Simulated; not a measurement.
# What other settings do to the phonons of B4C3 (built on the sites of a database entry of Al4C3)

Which inputs matter for the phonons of B4C3 (built on the sites of a database entry of Al4C3), and which break the run?

Main program and level: unnamed code; DFT r2SCAN, scalar-relativistic, plane waves, PAW.

The structure was built from a prototype and need not be the compound's stable phase.

## 1. The structure

It takes space group R-3m (No. 166, trigonal). The conventional cell has a = 2.703 Å, b = 2.703 Å, c = 21.127 Å, α = 90.00°, β = 90.00°, γ = 120.00°. Nearest to B lie 3 C at 1.59 Å. Nearest to B lie 4 C at 1.59 to 1.74 Å. Nearest to C lie 4 B at 1.59 Å. Nearest to C lie 6 B at 1.74 Å. Farther neighbours are not listed.

## 2. Modes at Γ

The cell comes from relaxations at this level that are not shown. The zone centre is the only wavevector solved here; it holds the modes that light can see, as far as symmetry allows. The response to a homogeneous field gives the Born charges and the dielectric tensor.

File input.yaml:

```yaml
crystal:
  lattice:
    - [1.3514827932, 0.7802789544, 7.0423678166]
    - [-1.3514827932, 0.7802789544, 7.0423678166]
    - [0.0, -1.5605579089, 7.0423678166]
  atoms:
    - { symbol: B, position: [0.1273866712, 0.1273866712, 0.1273866712] }
    - { symbol: B, position: [0.8726133288, 0.8726133288, 0.8726133288] }
    - { symbol: B, position: [0.2965560781, 0.2965560781, 0.2965560781] }
    - { symbol: B, position: [0.7034439219, 0.7034439219, 0.7034439219] }
    - { symbol: C, position: [0.2211704883, 0.2211704883, 0.2211704883] }
    - { symbol: C, position: [0.7788295117, 0.7788295117, 0.7788295117] }
    - { symbol: C, position: [0.0, 0.0, 0.0] }
kpoints:
  mp_grid: { grid: [9, 9, 9] }
hamiltonian:
  xc: r2scan
scf:
  occupations: { method: fixed }
output:
  eigenvalues: true
phonons:
  method: dfpt
  dielectric: true
  rigid_motions: translations
```

On the command line:

```
dft run input.yaml --threads 8 --pin off --max-ram 14336MiB --backend cpu --events-out ev --progress --plain --runs-dir out
```

Numbers of over 12 decimals in the logs are rounded to 6 here.

The program printed:

```text
Engine: dft, x86_64-unknown-linux-gnu
Pseudopotentials: kind: paw
Pseudopotential: B, paw, valence charge 3, recommended cutoff 500 eV (meta_gga), B.paw
Pseudopotential: C, paw, valence charge 4, recommended cutoff 500 eV (meta_gga), C.paw
Functional definition: r2SCAN
  parameter k0 = 0.174
  parameter k1 = 0.065
  parameter a1 = 4.9479
  exchange = r2scan_x(k0 = k0, k1 = k1, a1 = a1)
  correlation = r2scan_c
Crystal: 7 atoms, lattice volume = 44.558 Å³
Basis set: ecut = 500 eV, 1117 PW (Γ), exchange–correlation on 270×270×270 points (125 copies of the dense FFT grid, shifted against one another)
Bands: 19, of which v1, the nominal top of the filled ones, is band 12 counted from 1 (11 counted from 0)
Symmetry: 12 space group operations
k-points: 205 of 729 (irreducible under 2 space group operations, time reversal used)
Non-local potential: B, projectors of the file, l = 0: 2, l = 1: 2, l = 2: 1
Non-local potential: C, projectors of the file, l = 0: 2, l = 1: 2, l = 2: 1
PAW form: soft (Blöchl's): semilocal exchange-correlation on the pseudo side does not see the compensation charge
PAW frozen core: B, regenerated for the run's functional (the file was generated under x = pbe(κ = 0.804, μ = 0.219515), c = pbe(β = 0.066725))
PAW frozen core: C, regenerated for the run's functional (the file was generated under x = pbe(κ = 0.804, μ = 0.219515), c = pbe(β = 0.066725))
PAW one-centre angular grid: B, 302 points (default); XC on 160 Gauss nodes
PAW one-centre angular grid: C, 302 points (default); XC on 239 of its mesh's 2573 points in the sphere
Initial density: superposition of atomic densities (neutral atoms: chi_scale 0, normalization atom), corrected by the library's trained network
Initial wavefunctions: pseudopotential atomic-orbital guess
Functional: x = r2scan, c = r2scan; τ floored in thin density (d = 2e-4 eV/Å³)
SCF iter   1: F=—  HF=-1379.146868 eV  |F-HF|=—  |Δ(HF+E_count)|=         —  Δρ=1.62e-2  dr2=1.68e-1  dr2_τ=1.10e0  ethr=1.77e-3  ⟨swp⟩=5.2  Hψ=18039  notcnv=0  defer=999
preconditioner: auto → none  [insulator: Δε(μ)=1.343 eV  Ē_g=14.543 eV  n_scr=4 (ndim 8)  ℏωp=27.3 eV  f_vac=0.000  ε∞_Penn≈4.5]
SCF iter   2: F=—  HF=-1379.357639 eV  |F-HF|=—  |Δ(HF+E_count)|=   2.11e-1  Δρ=8.28e-3  dr2=8.01e-2  dr2_τ=2.84e-3  ethr=7.01e-4  ⟨swp⟩=2.1  Hψ=8217  notcnv=0  defer=1003
SCF iter   3: F=—  HF=-1379.346118 eV  |F-HF|=—  |Δ(HF+E_count)|=   1.15e-2  Δρ=4.61e-3  dr2=1.63e-2  dr2_τ=5.30e-4  ethr=3.34e-4  ⟨swp⟩=2.2  Hψ=5160  notcnv=0  defer=1025
SCF iter   4: F=—  HF=-1379.343873 eV  |F-HF|=—  |Δ(HF+E_count)|=   2.24e-3  Δρ=2.29e-3  dr2=1.69e-3  dr2_τ=5.74e-5  ethr=6.81e-5  ⟨swp⟩=1.6  Hψ=5644  notcnv=0  defer=1025
SCF iter   5: F=—  HF=-1379.343906 eV  |F-HF|=—  |Δ(HF+E_count)|=   3.31e-5  Δρ=5.20e-4  dr2=7.28e-5  dr2_τ=3.66e-6  ethr=7.04e-6  ⟨swp⟩=2.4  Hψ=5144  notcnv=0  defer=1025
SCF iter   6: F=—  HF=-1379.343915 eV  |F-HF|=—  |Δ(HF+E_count)|=   8.63e-6  Δρ=8.72e-5  dr2=1.34e-6  dr2_τ=1.06e-7  ethr=3.03e-7  ⟨swp⟩=2.9  Hψ=5966  notcnv=0  defer=736
SCF iter   7: F=—  HF=-1379.343946 eV  |F-HF|=—  |Δ(HF+E_count)|=   3.04e-5  Δρ=1.97e-5  dr2=9.72e-8  dr2_τ=1.29e-8  ethr=5.59e-9  ⟨swp⟩=2.1  Hψ=5781  notcnv=0  defer=549
SCF iter   8: F=—  HF=-1379.343946 eV  |F-HF|=—  |Δ(HF+E_count)|=   3.97e-8  Δρ=3.49e-6  dr2=1.88e-9  dr2_τ=2.30e-10  ethr=4.05e-10  ⟨swp⟩=2.0  Hψ=5900  notcnv=0  defer=549
SCF iter   9: F=—  HF=-1379.343946 eV  |F-HF|=—  |Δ(HF+E_count)|=   1.49e-9  Δρ=1.08e-6  dr2=1.56e-10  dr2_τ=1.25e-11  ethr=7.81e-12  ⟨swp⟩=2.3  Hψ=5689  notcnv=0  defer=550
SCF iter  10: F=-1379.343946 eV  HF=-1379.343946 eV  |F-HF|=2.27e-13  |Δ(HF+E_count)|=  1.97e-10  Δρ=7.25e-8  dr2=1.54e-12  dr2_τ=7.82e-14  ethr=1.00e-12  ⟨swp⟩=12.1  Hψ=22449  notcnv=0
SCF 1 converged in 10 iterations: F = -1379.343946 eV  dr2 = 1.54e-12
  greatest PAW one-centre occupation: 0.665 electrons in one spin orbital (limit 2), on the C atom at site 5 (counted from 0), in its partial waves of l = 0
NSCF: frozen V_eff on 10 k-points
DFPT response loops at Γ: preconditioner auto → Resta (q_TF=auto, 2.461 Å⁻¹)  ε∞=7.3 (no band partly filled); β = 1.00, the filter's whole step (`scf.mixing.beta` (0.50) is not read by the response loops at its default; to damp them type it under 1.00, their step now; it binds the ground state too); Broyden in place of MSR1
── the response to a field inside a basis, on 10×10×10 k-points: an SCF that follows is theirs, and a resumed run solves both again ──
Bands: 13, of which v1, the nominal top of the filled ones, is band 12 counted from 1 (11 counted from 0)
k-points: 110 of 1000
Initial density: handed on by an earlier stage of this run
Initial wavefunctions: pseudopotential atomic-orbital guess (no wavefunctions were taken with the density)
Eigensolver: Dense (110 Hₖ)
SCF iter   1: F=—  HF=-1379.333719 eV  |F-HF|=—  |Δ(HF+E_count)|=         —  Δρ=1.73e-4  dr2=2.52e-6  dr2_τ=2.11e-6  ethr=1.00e-1
preconditioner: auto → none  [insulator: Δε(μ)=1.093 eV  Ē_g=11.069 eV  n_scr=4 (ndim 8)  ℏωp=27.3 eV  f_vac=0.000  ε∞_Penn≈7.1]
SCF iter   2: F=—  HF=-1379.333725 eV  |F-HF|=—  |Δ(HF+E_count)|=   5.96e-6  Δρ=8.90e-5  dr2=6.00e-7  dr2_τ=3.21e-7  ethr=1.05e-8
SCF iter   3: F=—  HF=-1379.333727 eV  |F-HF|=—  |Δ(HF+E_count)|=   1.59e-6  Δρ=1.90e-5  dr2=2.51e-7  dr2_τ=2.04e-8  ethr=2.50e-9
SCF iter   4: F=-1379.333727 eV  HF=-1379.333727 eV  |F-HF|=5.65e-8  |Δ(HF+E_count)|=   1.03e-7  Δρ=5.74e-6  dr2=6.32e-8  dr2_τ=1.31e-9  ethr=1.05e-9
SCF 1 converged in 4 iterations: F = -1379.333727 eV  dr2 = 6.32e-8
DFPT response loops at Γ: preconditioner auto → Resta (q_TF=auto, 2.461 Å⁻¹)  ε∞=7.4 (no band partly filled); β = 1.00, the filter's whole step (`scf.mixing.beta` (0.50) is not read by the response loops at its default; to damp them type it under 1.00, their step now; it binds the ground state too); Broyden in place of MSR1
WARN: field response: ε∞ stands inside a basis, on 10×10×10 points; the force constants stand on the 9×9×9 k-mesh, whose period is 13.82 times the interband length at k = (0.0000, 0.1111, 0.1111), direct gap 3.415 eV, under 14: take them and everything formed from them as unconverged, and compare with a denser kpoints.mp_grid
SCF converged after 10 iterations
Free energy (F): -1379.343946 eV
Harris-Foulkes:  -1379.343946 eV  (|F-HF|=2.27e-13)
Internal energy: -1379.343946 eV  (E = F + TS)
E sigma→0 (E₀):  -1379.343946 eV
Fermi energy:    12.038097 eV
--- Per-component energies (eV) ---
  E_band       = 81.785980
  E_kinetic    = 471.911815
  E_local      = -280.468369  (includes V_loc(G=0)·N_el)
  E_nonlocal   = 124.704239
  E_hartree    = 71.659832
  E_xc         = -270.153518
  E_vxc        = -365.055307  (∫ρ·V_xc dr)
  E_paw        = -622.470243  (= ΣΔE_a)
  E_vpaw       = -31.171990  (= ΣTr[D̂ρ^β])
  E_aug_tail   = 0.000009  (compensation charges beyond the density's cutoff)
  E_vtau       = 18.545920  (kinetic-family band-sum trace: ∫τ·v_τ [+ j·A + Jᵃ·Aᵃ] dr)
  E_ewald      = -874.379621
  E_core_change = -0.148089  (= ΣΔE_core)
  E_smearing   = -0.000000  (= −TS)
  E_closure    = -0.000000  (closes the sum)
  Σ components = -1379.343946   (vs F -1379.343946, Δ=0.00e0)
--- Band table (eV; the first three rows and the last of 205) ---
  k-point 0: bands = [... 8 lower, 10.0260, 11.1530, 12.0381, 12.0381, 14.8939, 14.8939, 16.2392, 19.5648, ... 3 higher]
  k-point 1: bands = [... 8 lower, 9.5849, 10.8736, 10.9523, 11.6032, 14.9324, 15.7158, 16.4472, 19.2593, ... 3 higher]
  k-point 2: bands = [... 8 lower, 8.4470, 8.5372, 10.2632, 10.6914, 14.6927, 16.5723, 16.7866, 18.6090, ... 3 higher]
  k-point 204: bands = [... 8 lower, 9.4128, 10.0513, 10.4471, 11.1546, 15.1527, 16.0494, 17.4398, 19.3682, ... 3 higher]
--- Phonons (Γ-DFPT): 8 representative perturbations + reference, on 205 of 729 k-points (Σ response iterations 48) ---
  k mesh reduced under 2 symmetry operations, with k and −k counted as one. Each operation leaves every solved perturbation unchanged. A smaller set is not considered because the functional reads the kinetic-energy density
  ASR residual: 4.522e-4 → 0.000e0 eV/Å²; symmetrization residual: 8.624e-6 eV/Å²
  ASR residual per site (eV/Å²): 7.92e-5 7.92e-5 2.89e-5 2.89e-5 4.52e-4 4.52e-4 4.24e-4
  Γ frequencies (cm⁻¹): 0.00 0.00 0.00 150.98 150.98 302.39 302.39 324.30 347.56 347.56 465.89 465.89 565.17 792.49 823.68 898.47 1127.65 1127.65 1169.29 1170.58 1170.58
  ε∞ (high-frequency dielectric tensor):
        7.309304     0.000000     0.000000
        0.000000     7.309304    -0.000000
        0.000000    -0.000000     9.416635
  ε⁰ (static dielectric tensor: ions relaxed, cell fixed):
       40.223050     0.000000    -0.000000
        0.000000    40.223050     0.000000
       -0.000000     0.000000    25.010210
  ε⁰ − ε∞ (ionic part):
       32.913746     0.000000    -0.000000
        0.000000    32.913746     0.000000
       -0.000000     0.000000    15.593574
  softest optical mode at Γ: 150.98 cm⁻¹; the repairs (sum rule, projections) moved no ω² at Γ by more than (3.85 cm⁻¹)²
  Born effective charges Z* (e; rows j = field, columns β = displacement):
    site 0:
         1.48786    0.00000   -0.00000
         0.00000    1.48786   -0.00000
        -0.00000   -0.00000    2.46206
    site 1:
         1.48786    0.00000   -0.00000
         0.00000    1.48786   -0.00000
        -0.00000   -0.00000    2.46206
    site 2:
         2.57366    0.00000   -0.00000
         0.00000    2.57366   -0.00000
        -0.00000   -0.00000    2.92935
    site 3:
         2.57366    0.00000    0.00000
         0.00000    2.57366   -0.00000
        -0.00000   -0.00000    2.92935
    site 4:
        -1.88613    0.00000    0.00000
         0.00000   -1.88613    0.00000
         0.00000    0.00000   -3.85032
    site 5:
        -1.88613    0.00000    0.00000
         0.00000   -1.88613    0.00000
         0.00000    0.00000   -3.85032
    site 6:
        -4.35078    0.00000    0.00000
         0.00000   -4.35078   -0.00000
        -0.00000   -0.00000   -3.08218
  Z* charge neutrality: 2.308e-2 e pre-enforcement
  solved inside a basis spanned on kpoints, on 10×10×10 k-points, its susceptibility summed on 16×16×16: ε∞ is read to err by 4.7e-2, Z* by 3.9e-2 e (field_mesh: kpoints solves on kpoints); Z* is corrected for what the basis lacks
  optical modes at Γ without the LO–TO term, one row a degenerate level:
      ω (cm⁻¹)  modes    IR ((D/Å)²/amu)
        150.98      2             0.0000
        302.39      2           101.9687
        324.30      1             0.0000
        347.56      2            26.9943
        465.89      2             0.0000
        565.17      1            69.4231
        792.49      1            67.4699
        823.68      1             0.0000
        898.47      1             0.8074
       1127.65      2            46.5325
       1169.29      1             0.0000
       1170.58      2             0.0000
  optical modes at Γ + LO–TO along q̂ = [1.0000, 0.0000, 0.0000]:
      ω (cm⁻¹)  modes    IR ((D/Å)²/amu)
        150.98      2             0.0000
        302.39      1            50.9844
        324.30      1             0.0000
        338.01      1             0.0565
        347.56      1            13.4972
        465.89      2             0.0000
        565.17      1            69.4231
        673.75      1            42.8340
        792.49      1            67.4699
        823.68      1             0.0000
        898.47      1             0.8074
       1127.65      1            23.2663
       1169.29      1             0.0000
       1170.58      2             0.0000
       1220.77      1            44.8573
  optical modes at Γ + LO–TO along q̂ = [0.0000, 1.0000, 0.0000]:
      ω (cm⁻¹)  modes    IR ((D/Å)²/amu)
        150.98      2             0.0000
        302.39      1            50.9844
        324.30      1             0.0000
        338.01      1             0.0565
        347.56      1            13.4972
        465.89      2             0.0000
        565.17      1            69.4231
        673.75      1            42.8340
        792.49      1            67.4699
        823.68      1             0.0000
        898.47      1             0.8074
       1127.65      1            23.2663
       1169.29      1             0.0000
       1170.58      2             0.0000
       1220.77      1            44.8573
  optical modes at Γ + LO–TO along q̂ = [0.0000, 0.0000, 1.0000]:
      ω (cm⁻¹)  modes    IR ((D/Å)²/amu)
        150.98      2             0.0000
        302.39      2           101.9687
        324.30      1             0.0000
        347.56      2            26.9943
        465.89      2             0.0000
        665.37      1             5.9210
        823.68      1             0.0000
        897.10      1             0.2851
       1098.71      1           131.4943
       1127.65      2            46.5325
       1169.29      1             0.0000
       1170.58      2             0.0000
```

It took 4.9 min on 8 threads of Intel Xeon Platinum 8488C (Sapphire Rapids), shared host; peak memory 5.2 GiB; 36 min of CPU time.

Numbers from this step:

- gap on the k-mesh: 1.119 eV
- volume per atom: 6.365 Å³
- sum-rule residual before enforcement: 4.52e-4 eV/Å²
- miss of the charge sum rule: 0.02308 e
- estimated error of the dielectric tensor: 0.04658
- estimated error of the Born charges: 0.03908 e
- point group: -3m
- highest optical mode at the zone centre (no LO-TO term): 1171 cm⁻¹
- lowest optical zone-centre mode: 151.0 cm⁻¹
- mean high-frequency dielectric constant: 8.012
- largest Born charge (third of the trace): -3.928 e
- mean static dielectric constant: 35.15
- top of the zone-centre spectrum with the field: 1221 cm⁻¹

Without the LO-TO term. Patterns of degenerate modes are one choice out of their space. The modes at Γ (shares of kinetic energy by element, %):

| mode | frequency (cm⁻¹) | symmetry | B % | C % |
| --- | --- | --- | --- | --- |
| 1 | 0.0 | acoustic | 55 | 45 |
| 2 | 0.0 | acoustic | 55 | 45 |
| 3 | 0.0 | acoustic | 55 | 45 |
| 4 | 151.0 | Eg | 46 | 54 |
| 5 | 151.0 | Eg | 46 | 54 |
| 6 | 302.4 | Eu | 76 | 24 |
| 7 | 302.4 | Eu | 76 | 24 |
| 8 | 324.3 | A1g | 88 | 12 |
| 9 | 347.6 | Eu | 17 | 83 |
| 10 | 347.6 | Eu | 17 | 83 |
| 11 | 465.9 | Eg | 99 | 1 |
| 12 | 465.9 | Eg | 99 | 1 |
| 13 | 565.2 | A2u | 50 | 50 |
| 14 | 792.5 | A2u | 59 | 41 |
| 15 | 823.7 | A1g | 61 | 39 |
| 16 | 898.5 | A2u | 36 | 64 |
| 17 | 1127.7 | Eu | 52 | 48 |
| 18 | 1127.7 | Eu | 52 | 48 |
| 19 | 1169.3 | A1g | 51 | 49 |
| 20 | 1170.6 | Eg | 55 | 45 |
| 21 | 1170.6 | Eg | 55 | 45 |

Displacements in mode 4 (151.0 cm⁻¹), the largest set to 1:
```
B1  -0.14 -0.94  0.00
B2   0.14  0.94  0.00
B3   0.04  0.24  0.00
B4  -0.04 -0.24  0.00
C5   0.15  1.00  0.00
C6  -0.15 -1.00  0.00
C7   0.00  0.00  0.00
```

Displacements in mode 15 (823.7 cm⁻¹), the largest set to 1:
```
B1   0.00  0.00 -0.55
B2   0.00  0.00  0.55
B3   0.00  0.00 -1.00
B4   0.00  0.00  1.00
C5   0.00  0.00 -0.86
C6   0.00  0.00  0.86
C7   0.00  0.00  0.00
```

Before it was imposed, the acoustic sum rule was missed by 4.5e-4 eV/Å² and the charge sum rule by 0.023 e. Small misses are needed for a sound result but don't prove that mesh and cutoff are converged. The lowest optical mode is real, 151 cm⁻¹.

The log warns of the k mesh: “the force constants stand on the 9×9×9 k-mesh, whose period is 13.82 times the interband length at k = (0.0000, 0.1111, 0.1111), direct gap 3.415 eV, under 14: take them and everything formed from them as unconverged”.

## 3. Test: a supercell key

The change under test: a supercell key. Against the base run the input also has no field response and a cap on SCF iterations.

input.yaml, as its differences from that of step 2:

```diff
@@ -19,2 +19,3 @@
   occupations: { method: fixed }
+  max_iter: 60
 output:
@@ -23,3 +24,2 @@
   method: dfpt
-  dielectric: true
-  rigid_motions: translations
+  supercell: [2, 2, 2]
```

The program printed:

```text
Error: invalid value for `phonons.supercell`: set with method: dfpt — a finite-displacement knob: the key is read under method: fd alone, which displaces atoms in that supercell; dfpt displaces nothing. How far the force constants reach is set under fd by supercell's repeats or qmesh's divisions, and under dfpt by the divisions of qmesh, the mesh of wave vectors that it solves, the costly one; without qmesh dfpt forms no density of states and no thermodynamic sums. Remove supercell
```

Run time: 0.02 s. Hardware: 8 threads; peak memory 0.04 GiB.

The program refused the input before any cycle.

The program's message: “Error: invalid value for `phonons.supercell`: set with method: dfpt — a finite-displacement knob: the key is read under method: fd alone, which displaces atoms in that supercell; dfpt displaces nothin …”

The fault put into the input: a supercell asked of linear response.

## 4. Outcome

* highest optical mode at the zone centre (no LO-TO term), base: 1171 cm⁻¹
* lowest optical zone-centre mode, base: 151 cm⁻¹

**Reading.** With a supercell key the run was refused at the start: a supercell asked of linear response. With the field response the log warns that the k mesh is coarse for the force constants too, so the frequencies may not be converged. The starting cell was built on a prototype and not taken from a measurement, so the phase need not exist. These are harmonic frequencies at zero temperature: anharmonic shifts, linewidths and thermal expansion are left out.

[Logs are printed without paths, hosts, clocks, repeated set-up lines and the standing remarks that a program may print on its own settings, such as how far it seeks lower states.]

[Hosts, paths, dates, database ids (printed as entryN), source tags and the programs' standing remarks are cut or masked in the printed files.]
